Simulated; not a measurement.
Records of electronic-structure calculations.

### Structural relaxation of SiC(10-10)/MgS(100) interface (76 atoms)

The cell holds 76 atoms: 24 Si, 24 C, 14 Mg and 14 S. Its edges and angles: a = 11.823 Å, b = 7.958 Å, c = 10.748 Å, α = 90.0°, β = 90.0°, γ = 98.0°. It derives from SiC and MgS. wurtzite SiC(10-10), 2 repeat layers, 6 surface cells, strained -0.00 and +0.00 %; rock-salt MgS(100), 2 layers, 7 cells, +1.68 and -3.21 %; outer planes 2.43 A apart and 2.15 A at the second interface of the periodic stack, displaced by a Gaussian of 0.02 A; then relaxed. Regions: SiC, 48 atoms (24 Si and 24 C); MgS, 28 atoms (14 Mg and 14 S). The structure's axis is c.

```
method                                           : Kohn-Sham DFT, PBE, PAW (set soft_2), plane waves
program                                          : unnamed code
settings of one run                              : cutoff 420 eV, 1×2×1 k-mesh, Gaussian occupations, smearing width 0.025 eV, threads 4, repeats 1×1×1
cost                                             : 4 runs, 2.3 min in all on 4 threads of Intel Xeon Platinum 8488C (Sapphire Rapids), shared host (the runs of this entry)
notes                                            : The host structure and its lattice constant were typed by rule, without a check against the phase diagram.
energy change in the relaxation                  : -167.1 meV/atom
r.m.s. displacement                              : 0.28 Å
largest displacement                             : 0.586 Å
free energy per atom                             : -800.8413 eV/atom
density                                          : 2.904 g/cm³
pressure                                         : 7.295 GPa
r.m.s. force component                           : 0.00811 eV/Å
spacing of highest filled and lowest empty level : 0.3378 eV
wall time of the 4 DFT runs                      : 2.3 min
```

Relaxation lowers the energy by 167 meV/atom and moves atoms by 0.28 Å r.m.s.; the r.m.s. force component goes from 1.0 to 0.0081 eV/Å, the pressure goes from 3.4 to 7.3 GPa. First to last step the energy falls by 12.702 eV; the largest move, 0.59 Å, is that of Mg69.

[Logs are printed without paths, hosts, clocks, repeated set-up lines and the standing remarks that a program may print on its own settings, such as how far it seeks lower states.]

[Hosts, paths, dates, database ids (printed as entryN), source tags and the programs' standing remarks are cut or masked in the printed files.]
